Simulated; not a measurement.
Records of electronic-structure calculations.

```cif
data_sns
_symmetry_space_group_name_H-M 'P 1'
_symmetry_Int_Tables_number 1
_cell_length_a 4.3205
_cell_length_b 4.0692
_cell_length_c 28.9000
_cell_angle_alpha 90.000
_cell_angle_beta 90.000
_cell_angle_gamma 90.000
_cell_volume 508.08
loop_
_atom_site_label
_atom_site_type_symbol
_atom_site_fract_x
_atom_site_fract_y
_atom_site_fract_z
_atom_site_occupancy
Sn1 Sn 0.09083 0.00000 0.54940 1
S2 S 0.50917 0.50000 0.53949 1
Sn3 Sn 0.59083 0.50000 0.45060 1
S4 S 0.00917 0.00000 0.46051 1
_calc_subject 'From HSE06 to G0W0: SnS (puckered monolayer (GeS type))'
_calc_method 'G0W0 on HSE06, plane waves, PAW; PAW set soft_1 (and 1 further level or step)'
_calc_program 'unnamed code'
_calc_settings_of_one_run 'cutoff 420 eV, 6×6×1 k-mesh, PAW set soft 1, empty bands 618, screening cutoff 66 eV, screening contour deformation, QP bands (v2, c2)'
_calc_cost '2 runs, 4.2 min in all on 1 × NVIDIA H100 80GB HBM3 (shared by 6 runs) with 3 threads of AMD EPYC 7R13 (Zen 3), shared host (the runs of this entry)'
_calc_notes 'In doubt: masses and optical values from hybrid runs of this build are listed as unsure (in some of the runs), which bears on the screening that GW takes from such a start. Values taken over the cell’s volume include its vacuum. The structure was relaxed with PBE. Limits: coarse mesh for a sheet; no spin-orbit coupling. Bands and cutoff are finite, so the gap is not at the basis limit. The miss can reach some tenths of an eV and take either sign; the mesh is an error of its own. The mesh in the plane is coarse for a sheet; gap and any exciton binding can still move on denser ones.'
_calc_hse06_gap '2.06 eV, indirect'
_calc_g0w0_gap_on_the_mesh '3.00 eV, from k = (0.333, 0.000, 0.000) to k = Γ'
_calc_gw_settings '6×6×1 mesh, 618 empty bands, screening to 66 eV, PAW set soft_1 files'
_calc_known_limits 'not at the basis limit; coarse mesh for a sheet; no spin-orbit coupling'
```

[Paths, hosts, dates, memory and timing lines, banners, echoed tables and standing remarks are left out of the program output.]

[Logs are printed without paths, hosts, clocks, repeated set-up lines and the standing remarks that a program may print on its own settings, such as how far it seeks lower states.]

[Runs of the session that timed out or met a known fault of the program may be left out.]

[Cells called generated may have been cut or substituted from an entry of the Crystallography Open Database or the Materials Project.]

[Hosts, paths, dates, database ids (printed as entryN), source tags and the programs' standing remarks are cut or masked in the printed files.]
